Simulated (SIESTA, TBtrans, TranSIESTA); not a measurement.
# Transport through Pt(111) with the stacking steps -, first of a series, part 3 of 4

How does the conductance change along a series of junctions, the first being Pt(111) with the stacking steps -? The current runs along the third cell vector; the first and last atoms are layers of the leads.

SIESTA 5.4.2, TranSIESTA 5.4.2 and TBtrans 5.4.2; PBE, numerical atomic orbitals (DZP), PseudoDojo norm-conserving files converted to PSML; Green functions with half-infinite leads (the session's first sound run).

So far, conductance (G₀): step 4 (T(E) at 0 V, 14 atoms, case reversed stacking steps 1) 1.18; step 6 (16 atoms, case reversed stacking steps 2) 1.20. Also open channels of the lead: step 4 1.72.

### 8. Transmission at zero bias, 15 atoms, case reversed stacking steps 3

This step: PBE, numerical atomic orbitals (DZP), PseudoDojo norm-conserving files converted to PSML; open system by non-equilibrium Green functions (TBtrans 5.4.2).

The input, TBT.fdf:

```
TS.Voltage 0 eV
%block TBT.k
  18 0 0 0.0
  0 18 0 0.0
  0 0 1 0.0
%endblock TBT.k
%block TBT.Contour.line
  from -1.02 eV to 1.02 eV
  delta 0.04 eV
  method mid-rule
%endblock TBT.Contour.line
TBT.T.Bulk true
TBT.DOS.Gf true
TBT.T.Eig 0
TBT.Elecs.Eta 0.0001 eV
%include DEV.fdf
```

Command:

```sh
OMP_NUM_THREADS=1 mpirun -n 4 tbtrans TBT.fdf > s2.tbt0.out
```

The log of the run:

```text
[set-up: chosen lines alone; mixer, timer, moment and ruler lines and repeats of a warning are left out throughout]
                           *  WELCOME TO TBtrans  *
reinit: Reading from file TBT.fdf
reinit: System Label: DEV
tbt: Number of transport k-points = 164
tbt: Electronic temperature (reference)             =  300.0000 K
tbt: No applied bias
tbt:           >> Electrodes <<
tbt: >> Left
tbt:   Chemical shift                               =    0.000000 eV
tbt:   Electronic temperature                       =  300.000000 K
[...]
tbt:   Electronic temperature                       =  300.000000 K
tbt:   Electrode self-energy imaginary Eta          =  0.1000E-03 eV
ts:              >> TBtrans contour <<
 Left principal cell is perfect!
 Right principal cell is perfect!
Region (9): [A]-device
  [ 4 -- 12 ]
  [ 1 -- 3 ]
  [ 4 -- 5 ]
  [ 13 -- 15 ]
  [ 11 -- 12 ]
Region (5): [TRI] device region
tbt: [memory] sum of electrode and sparse: 5.154 MB
tbt: Estimated file size of DEV.TBT.nc: 9.199 MB
[...]
Currents (ensure entire Fermi function window):
Left -> Right, V [V] / I [A]:  0.00000     V /  0.00000     A
Left -> Right, V [V] / P [W]:  0.00000     V /  0.00000     W
```

It took 59 s on 4 MPI ranks of Arm Neoverse V1, shared host; peak memory 0.19 GiB.

One spin. Transmission against energy, zero at the Fermi level:

| energy (eV) | transmission |
| --- | --- |
| -1.000 | 1.35 |
| -0.960 | 1.41 |
| -0.880 | 1.30 |
| -0.840 | 1.27 |
| -0.800 | 1.24 |
| -0.720 | 1.21 |
| -0.680 | 1.20 |
| -0.640 | 1.18 |
| -0.560 | 1.30 |
| -0.520 | 1.37 |
| -0.440 | 1.37 |
| -0.400 | 1.42 |
| -0.360 | 1.39 |
| -0.280 | 1.55 |
| -0.240 | 1.57 |
| -0.200 | 1.54 |
| -0.120 | 1.38 |
| -0.080 | 1.40 |
| -0.040 | 1.37 |
| 0.000 | 1.26 |
| 0.040 | 1.22 |
| 0.080 | 1.02 |
| 0.120 | 0.898 |
| 0.200 | 0.732 |
| 0.240 | 0.656 |
| 0.280 | 0.627 |
| 0.360 | 0.558 |
| 0.400 | 0.549 |
| 0.440 | 0.543 |
| 0.520 | 0.558 |
| 0.560 | 0.569 |
| 0.640 | 0.579 |
| 0.680 | 0.568 |
| 0.720 | 0.562 |
| 0.800 | 0.572 |
| 0.840 | 0.571 |
| 0.880 | 0.574 |
| 0.960 | 0.585 |
| 1.000 | 0.601 |

The conductance is 1.26 G0, 7.3 % over that of the case reversed stacking steps 1. Per area that is a resistance of 7.0e-4 Ω µm², or 0.196 fΩ m² once the contact resistance of the lead's 1.758 channels (thermal mean) is taken off.

### 9. The junction at zero bias, 17 atoms, case reversed stacking steps 4

This step: PBE, numerical atomic orbitals (DZP), PseudoDojo norm-conserving files converted to PSML; open system by non-equilibrium Green functions (TranSIESTA 5.4.2).

System of this step: Pt(111) with the stacking steps - - - -. The cell holds 17 atoms: 17 Pt. Its edges and angles: a = 2.807 Å, b = 2.807 Å, c = 38.965 Å, α = 90.0°, β = 90.0°, γ = 60.0°. Regions: left electrode layer, 3 atoms (3 Pt); scattering region, 11 atoms (11 Pt); right electrode layer, 3 atoms (3 Pt). The structure's axis is c.

Changed here: reversed stacking steps 4.

The input, DEV.fdf:

```
SystemLabel DEV
NumberOfAtoms 17
NumberOfSpecies 1
%block ChemicalSpeciesLabel
  1 78 Pt
%endblock ChemicalSpeciesLabel
LatticeConstant 1.0 Ang
%block LatticeVectors
  2.807214 0.000000 0.000000
  1.403607 2.431119 0.000000
  0.000000 0.000000 38.965370
%endblock LatticeVectors
AtomicCoordinatesFormat Ang
%block AtomicCoordinatesAndAtomicSpecies
  0.000000 0.000000 1.146040 1
  1.403607 0.810373 3.438121 1
  2.807214 1.620746 5.730201 1
  0.000000 0.000000 8.022282 1
  1.403607 0.810373 10.314363 1
  2.807214 1.620746 12.606443 1
  1.403607 0.810373 14.898524 1
  0.000000 0.000000 17.190604 1
  2.807214 1.620746 19.482685 1
  1.403607 0.810373 21.774765 1
  2.807214 1.620746 24.066846 1
  0.000000 0.000000 26.358927 1
  1.403607 0.810373 28.651007 1
  2.807214 1.620746 30.943088 1
  0.000000 0.000000 33.235168 1
  1.403607 0.810373 35.527249 1
  2.807214 1.620746 37.819329 1
%endblock AtomicCoordinatesAndAtomicSpecies
XC.Functional GGA
XC.Authors PBE
PAO.BasisSize DZP
PAO.EnergyShift 0.01 Ry
PAO.SplitNorm 0.15
Mesh.Cutoff 300 Ry
ElectronicTemperature 300 K
Spin non-polarized
MaxSCFIterations 200
SCF.MustConverge true
SCF.DM.Tolerance 0.002
SCF.H.Tolerance 0.03 eV
TS.SCF.DM.Tolerance 0.0001
TS.SCF.H.Tolerance 2.205e-04 Ry
SCF.Mixer.Method Pulay
SCF.Mixer.Weight 0.05
SCF.Mixer.History 10
WriteMullikenPop 1
%block kgrid.MonkhorstPack
  10 0 0 0.0
  0 10 0 0.0
  0 0 2 0.0
%endblock kgrid.MonkhorstPack
%block TS.Elecs
  Left
  Right
%endblock TS.Elecs
%block TS.Elec.Left
  HS ELEC.TSHS
  DM-init bulk
  chemical-potential Left
  semi-inf-direction -A3
  electrode-position 1
  bulk true
  Eta 0.0001 eV
  Out-of-core true
  tbt.Out-of-core false
%endblock TS.Elec.Left
%block TS.Elec.Right
  HS ELEC.TSHS
  DM-init bulk
  chemical-potential Right
  semi-inf-direction +A3
  electrode-position end -1
  bulk true
  Eta 0.0001 eV
  Out-of-core true
  tbt.Out-of-core false
%endblock TS.Elec.Right
%block TS.ChemPots
  Left
  Right
%endblock TS.ChemPots
%block TS.ChemPot.Left
  mu V/2
  contour.eq
    begin
      C-Left
      T-Left
    end
%endblock TS.ChemPot.Left
%block TS.Contour.C-Left
  part circle
  from -120.0 eV + V/2 to -10 kT + V/2
  points 40
  method g-legendre
%endblock TS.Contour.C-Left
%block TS.Contour.T-Left
  part tail
  from prev to inf
  points 10
  method g-fermi
%endblock TS.Contour.T-Left
%block TS.ChemPot.Right
  mu -V/2
  contour.eq
    begin
      C-Right
      T-Right
    end
%endblock TS.ChemPot.Right
%block TS.Contour.C-Right
  part circle
  from -120.0 eV - V/2 to -10 kT - V/2
  points 40
  method g-legendre
%endblock TS.Contour.C-Right
%block TS.Contour.T-Right
  part tail
  from prev to inf
  points 10
  method g-fermi
%endblock TS.Contour.T-Right
TS.Elecs.Neglect.Principal true
TS.Contours.Eq.Pole 2.5 eV
%block TS.Contours.nEq
  neq
%endblock TS.Contours.nEq
%block TS.Contour.nEq.neq
  part line
  from -|V|/2 - 5 kT to |V|/2 + 5 kT
  delta 0.02 eV
  method mid-rule
%endblock TS.Contour.nEq.neq
Diag.ParallelOverK true
SaveElectrostaticPotential true
DM.UseSaveDM true
SolutionMethod transiesta
TS.Voltage 0 eV
TS.SCF.dQ.Converge false
TS.Contours.nEq.Eta 0.005 eV
```

Command:

```sh
OMP_NUM_THREADS=1 mpirun -n 4 siesta DEV.fdf > s3.scf0.out
```

The log of the run:

```text
[...]
initatomlists: Number of atoms, orbitals, and projectors:     17   323   544
siesta: k-grid: Number of k-points = 116
ts: Voltage                                         =    0.0000 Volts
Attempting to read DM, EDM from TSDE file... Failed...
Attempting to read DM from file... Failed...
InitMesh: MESH = 30 x 30 x 432 = 388800
[...]
iscf     Eharris(eV)        E_KS(eV)     FreeEng(eV)     dDmax    Ef(eV) dHmax(eV)
[...]
ts-scf:   14   -67753.862368   -67753.854649   -67753.854649  0.000123 -3.303591  0.008676
[...]
ts-scf:   16   -67753.851836   -67753.855483   -67753.855483  0.000135 -3.303591  0.005697
ts-q:   197.522    53.522     0.478    53.522     0.477  0.873E-04
ts-scf:   17   -67753.860931   -67753.858201   -67753.858201  0.000033 -3.303591  0.002902
[...]
SCF Convergence by DM+H criterion
max |DM_out - DM_in|         :     0.0000331022
max |H_out - H_in|      (eV) :     0.0029015688
     Q(TS) - Q(dev)          :     0.0000872717
SCF cycle converged after 17 iterations
Total charge                  [Q]  :    306.00009
Excess charge                [dQ]  :  8.72717E-05
siesta:         Total =  -60392.036755
siesta:         Fermi =      -3.303591
Job completed
```

The job ended after 3.5 min (4 MPI ranks; peak memory 0.94 GiB).

The open region is not held to a fixed charge; it ends 8.7e-5 electron over neutrality, which is small.

### 10. Transmission at zero bias, 17 atoms, case reversed stacking steps 4

This step: PBE, numerical atomic orbitals (DZP), PseudoDojo norm-conserving files converted to PSML; open system by non-equilibrium Green functions (TBtrans 5.4.2).

TBT.fdf is that of step 8.

Command:

```sh
OMP_NUM_THREADS=1 mpirun -n 4 tbtrans TBT.fdf > s3.tbt0.out
```

The log of the run:

```text
[set-up: chosen lines alone; mixer, timer, moment and ruler lines and repeats of a warning are left out throughout]
                           *  WELCOME TO TBtrans  *
reinit: Reading from file TBT.fdf
reinit: System Label: DEV
tbt: Number of transport k-points = 164
tbt: Electronic temperature (reference)             =  300.0000 K
tbt: No applied bias
tbt:           >> Electrodes <<
tbt: >> Left
tbt:   Chemical shift                               =    0.000000 eV
tbt:   Electronic temperature                       =  300.000000 K
[...]
tbt:   Electronic temperature                       =  300.000000 K
tbt:   Electrode self-energy imaginary Eta          =  0.1000E-03 eV
ts:              >> TBtrans contour <<
 Left principal cell is perfect!
 Right principal cell is perfect!
Region (11): [A]-device
  [ 4 -- 14 ]
  [ 1 -- 3 ]
  [ 4 -- 5 ]
  [ 15 -- 17 ]
  [ 13 -- 14 ]
Region (6): [TRI] device region
tbt: [memory] sum of electrode and sparse: 5.706 MB
tbt: Estimated file size of DEV.TBT.nc: 10.411 MB
[...]
Currents (ensure entire Fermi function window):
Left -> Right, V [V] / I [A]:  0.00000     V /  0.00000     A
Left -> Right, V [V] / P [W]:  0.00000     V /  0.00000     W
```

Elapsed: 60 s, on 4 MPI ranks; peak memory 0.22 GiB.

One spin. Table of transmission by energy, zero at the Fermi level:

| energy (eV) | transmission |
| --- | --- |
| -1.000 | 1.21 |
| -0.960 | 1.25 |
| -0.880 | 1.24 |
| -0.840 | 1.22 |
| -0.800 | 1.23 |
| -0.720 | 1.24 |
| -0.680 | 1.25 |
| -0.640 | 1.29 |
| -0.560 | 1.40 |
| -0.520 | 1.42 |
| -0.440 | 1.51 |
| -0.400 | 1.55 |
| -0.360 | 1.53 |
| -0.280 | 1.69 |
| -0.240 | 1.67 |
| -0.200 | 1.62 |
| -0.120 | 1.28 |
| -0.080 | 1.31 |
| -0.040 | 1.21 |
| 0.000 | 1.22 |
| 0.040 | 1.13 |
| 0.080 | 1.00 |
| 0.120 | 0.885 |
| 0.200 | 0.761 |
| 0.240 | 0.670 |
| 0.280 | 0.641 |
| 0.360 | 0.549 |
| 0.400 | 0.540 |
| 0.440 | 0.536 |
| 0.520 | 0.564 |
| 0.560 | 0.569 |
| 0.640 | 0.556 |
| 0.680 | 0.558 |
| 0.720 | 0.575 |
| 0.800 | 0.569 |
| 0.840 | 0.569 |
| 0.880 | 0.586 |
| 0.960 | 0.624 |
| 1.000 | 0.639 |

The conductance is 1.18 G0, within 0.5 % of that of the case reversed stacking steps 1. Per area that is a resistance of 7.5e-4 Ω µm², or 0.245 fΩ m² once the contact resistance of the lead's 1.758 channels (thermal mean) is taken off.

### 11. The junction at zero bias, 19 atoms, case reversed stacking steps 5

This step: PBE, numerical atomic orbitals (DZP), PseudoDojo norm-conserving files converted to PSML; open system by non-equilibrium Green functions (TranSIESTA 5.4.2).

System of this step: Pt(111) with the stacking steps - - - - -. The cell holds 19 atoms: 19 Pt. Cell: a = 2.807 Å, b = 2.807 Å, c = 43.550 Å, α = 90.0°, β = 90.0°, γ = 60.0°. Regions: left electrode layer, 3 atoms (3 Pt); scattering region, 13 atoms (13 Pt); right electrode layer, 3 atoms (3 Pt). The structure's axis is c.

Changed here: reversed stacking steps 5.

Changes to DEV.fdf since step 9:

```diff
@@ -1,3 +1,3 @@
 SystemLabel DEV
-NumberOfAtoms 17
+NumberOfAtoms 19
 NumberOfSpecies 1
@@ -10,3 +10,3 @@
   1.403607 2.431119 0.000000
-  0.000000 0.000000 38.965370
+  0.000000 0.000000 43.549531
 %endblock LatticeVectors
@@ -24,9 +24,11 @@
   1.403607 0.810373 21.774765 1
-  2.807214 1.620746 24.066846 1
-  0.000000 0.000000 26.358927 1
-  1.403607 0.810373 28.651007 1
-  2.807214 1.620746 30.943088 1
-  0.000000 0.000000 33.235168 1
-  1.403607 0.810373 35.527249 1
-  2.807214 1.620746 37.819329 1
+  0.000000 0.000000 24.066846 1
+  1.403607 0.810373 26.358927 1
+  2.807214 1.620746 28.651007 1
+  0.000000 0.000000 30.943088 1
+  1.403607 0.810373 33.235168 1
+  2.807214 1.620746 35.527249 1
+  0.000000 0.000000 37.819329 1
+  1.403607 0.810373 40.111410 1
+  2.807214 1.620746 42.403491 1
 %endblock AtomicCoordinatesAndAtomicSpecies
```

Command:

```sh
OMP_NUM_THREADS=1 mpirun -n 4 siesta DEV.fdf > s4.scf0.out
```

The log of the run:

```text
[...]
initatomlists: Number of atoms, orbitals, and projectors:     19   361   608
siesta: k-grid: Number of k-points = 116
ts: Voltage                                         =    0.0000 Volts
Attempting to read DM, EDM from TSDE file... Failed...
Attempting to read DM from file... Failed...
InitMesh: MESH = 30 x 30 x 480 = 432000
[...]
iscf     Eharris(eV)        E_KS(eV)     FreeEng(eV)     dDmax    Ef(eV) dHmax(eV)
[...]
ts-scf:   23   -74858.818140   -74858.815736   -74858.815736  0.000059 -3.299097  0.004211
[...]
ts-scf:   25   -74858.820765   -74858.821361   -74858.821361  0.000021 -3.299097  0.003375
ts-q:   233.522    53.522     0.478    53.522     0.477  0.603E-03
ts-scf:   26   -74858.820489   -74858.820941   -74858.820941  0.000034 -3.299097  0.001734
[...]
SCF Convergence by DM+H criterion
max |DM_out - DM_in|         :     0.0000341297
max |H_out - H_in|      (eV) :     0.0017337486
     Q(TS) - Q(dev)          :     0.0006032437
SCF cycle converged after 26 iterations
Total charge                  [Q]  :    342.00060
Excess charge                [dQ]  :  6.03244E-04
siesta:         Total =  -67496.999495
siesta:         Fermi =      -3.299097
Job completed
```

Run time: 5.4 min. Hardware: 4 MPI ranks; peak memory 0.99 GiB.

The open region is not held to a fixed charge; it ends 6.0e-4 electron over neutrality, which is small.

### 12. Transmission at zero bias, 19 atoms, case reversed stacking steps 5

This step: PBE, numerical atomic orbitals (DZP), PseudoDojo norm-conserving files converted to PSML; open system by non-equilibrium Green functions (TBtrans 5.4.2).

TBT.fdf is that of step 10.

Command:

```sh
OMP_NUM_THREADS=1 mpirun -n 4 tbtrans TBT.fdf > s4.tbt0.out
```

The log of the run:

```text
[set-up: chosen lines alone; mixer, timer, moment and ruler lines and repeats of a warning are left out throughout]
                           *  WELCOME TO TBtrans  *
reinit: Reading from file TBT.fdf
reinit: System Label: DEV
tbt: Number of transport k-points = 164
tbt: Electronic temperature (reference)             =  300.0000 K
tbt: No applied bias
tbt:           >> Electrodes <<
tbt: >> Left
tbt:   Chemical shift                               =    0.000000 eV
tbt:   Electronic temperature                       =  300.000000 K
[...]
tbt:   Electronic temperature                       =  300.000000 K
tbt:   Electrode self-energy imaginary Eta          =  0.1000E-03 eV
ts:              >> TBtrans contour <<
 Left principal cell is perfect!
 Right principal cell is perfect!
Region (13): [A]-device
  [ 4 -- 16 ]
  [ 1 -- 3 ]
  [ 4 -- 5 ]
  [ 17 -- 19 ]
  [ 15 -- 16 ]
Region (7): [TRI] device region
tbt: [memory] sum of electrode and sparse: 6.258 MB
tbt: Estimated file size of DEV.TBT.nc: 11.624 MB
[...]
Currents (ensure entire Fermi function window):
Left -> Right, V [V] / I [A]:  0.00000     V /  0.00000     A
Left -> Right, V [V] / P [W]:  0.00000     V /  0.00000     W
```

Wall time 62 s (4 MPI ranks); peak memory 0.2 GiB.

One spin. The transmission by energy, zero at the Fermi level:

energy (eV), transmission and a bar from the least value:
```
   -1.000       1.22 ##################
   -0.920       1.22 ##################
   -0.880       1.21 ##################
   -0.800       1.23 ##################
   -0.720       1.23 ###################
   -0.640       1.24 ###################
   -0.600       1.30 ####################
   -0.520       1.42 ########################
   -0.440       1.49 #########################
   -0.360       1.49 #########################
   -0.320       1.56 ###########################
   -0.280       1.66 ##############################
   -0.240       1.64 #############################
   -0.160       1.52 ##########################
   -0.120       1.34 #####################
   -0.040       1.26 ###################
    0.000       1.19 #################
    0.040       1.21 ##################
    0.120       0.91 ##########
    0.160       0.78 #######
    0.240       0.64 ###
    0.320       0.57 #
    0.360       0.55 #
    0.440       0.55 #
    0.520       0.55 
    0.600       0.53 
    0.640       0.53 
    0.720       0.56 #
    0.800       0.55 #
    0.880       0.61 ##
    0.920       0.57 #
    1.000       0.61 ##
```

The conductance is 1.21 G0, 2.7 % over that of the case reversed stacking steps 1. Per area that is a resistance of 7.3e-4 Ω µm², or 0.227 fΩ m² once the contact resistance of the lead's 1.758 channels (thermal mean) is taken off.

### 13. The junction at zero bias, 20 atoms, case reversed stacking steps 7

This step: PBE, numerical atomic orbitals (DZP), PseudoDojo norm-conserving files converted to PSML; open system by non-equilibrium Green functions (TranSIESTA 5.4.2).

System of this step: Pt(111) with the stacking steps - - - - - - -. The cell holds 20 atoms: 20 Pt. Its edges and angles: a = 2.807 Å, b = 2.807 Å, c = 45.842 Å, α = 90.0°, β = 90.0°, γ = 60.0°. Regions: left electrode layer, 3 atoms (3 Pt); scattering region, 14 atoms (14 Pt); right electrode layer, 3 atoms (3 Pt). The structure's axis is c.

Changed here: reversed stacking steps 7.

Changes to DEV.fdf since step 11:

```diff
@@ -1,3 +1,3 @@
 SystemLabel DEV
-NumberOfAtoms 19
+NumberOfAtoms 20
 NumberOfSpecies 1
@@ -10,3 +10,3 @@
   1.403607 2.431119 0.000000
-  0.000000 0.000000 43.549531
+  0.000000 0.000000 45.841611
 %endblock LatticeVectors
@@ -25,10 +25,11 @@
   0.000000 0.000000 24.066846 1
-  1.403607 0.810373 26.358927 1
-  2.807214 1.620746 28.651007 1
-  0.000000 0.000000 30.943088 1
-  1.403607 0.810373 33.235168 1
-  2.807214 1.620746 35.527249 1
-  0.000000 0.000000 37.819329 1
-  1.403607 0.810373 40.111410 1
-  2.807214 1.620746 42.403491 1
+  2.807214 1.620746 26.358927 1
+  1.403607 0.810373 28.651007 1
+  2.807214 1.620746 30.943088 1
+  0.000000 0.000000 33.235168 1
+  1.403607 0.810373 35.527249 1
+  2.807214 1.620746 37.819329 1
+  0.000000 0.000000 40.111410 1
+  1.403607 0.810373 42.403491 1
+  2.807214 1.620746 44.695571 1
 %endblock AtomicCoordinatesAndAtomicSpecies
```

Command:

```sh
OMP_NUM_THREADS=1 mpirun -n 4 siesta DEV.fdf > s5.scf0.out
```

The log of the run:

```text
[...]
initatomlists: Number of atoms, orbitals, and projectors:     20   380   640
siesta: k-grid: Number of k-points = 116
ts: Voltage                                         =    0.0000 Volts
Attempting to read DM, EDM from TSDE file... Failed...
Attempting to read DM from file... Failed...
InitMesh: MESH = 30 x 30 x 480 = 432000
[...]
iscf     Eharris(eV)        E_KS(eV)     FreeEng(eV)     dDmax    Ef(eV) dHmax(eV)
[...]
ts-scf:   19   -78411.310739   -78411.292755   -78411.292755  0.000238 -3.299262  0.009550
[...]
ts-scf:   21   -78411.309054   -78411.298270   -78411.298270  0.000150 -3.299262  0.006564
ts-q:   251.522    53.522     0.478    53.522     0.478  0.526E-03
ts-scf:   22   -78411.294813   -78411.296590   -78411.296590  0.000081 -3.299262  0.002889
[...]
SCF Convergence by DM+H criterion
max |DM_out - DM_in|         :     0.0000805458
max |H_out - H_in|      (eV) :     0.0028892017
     Q(TS) - Q(dev)          :     0.0005262044
SCF cycle converged after 22 iterations
Total charge                  [Q]  :    360.00053
Excess charge                [dQ]  :  5.26204E-04
siesta:         Total =  -71049.475144
siesta:         Fermi =      -3.299262
Job completed
```

Run time: 5.1 min. Hardware: 4 MPI ranks; peak memory 1 GiB.

The open region is not held to a fixed charge; it ends 5.3e-4 electron over neutrality, which is small.

(Part 3 of 4 ends here.)

[Logs are printed without paths, hosts, clocks, repeated set-up lines and the standing remarks that a program may print on its own settings, such as how far it seeks lower states.]

[Hosts, paths, dates, database ids (printed as entryN), source tags and the programs' standing remarks are cut or masked in the printed files.]

[The hand estimate by Mott's formula is printed only where it lies within 25 % of the full integral.]
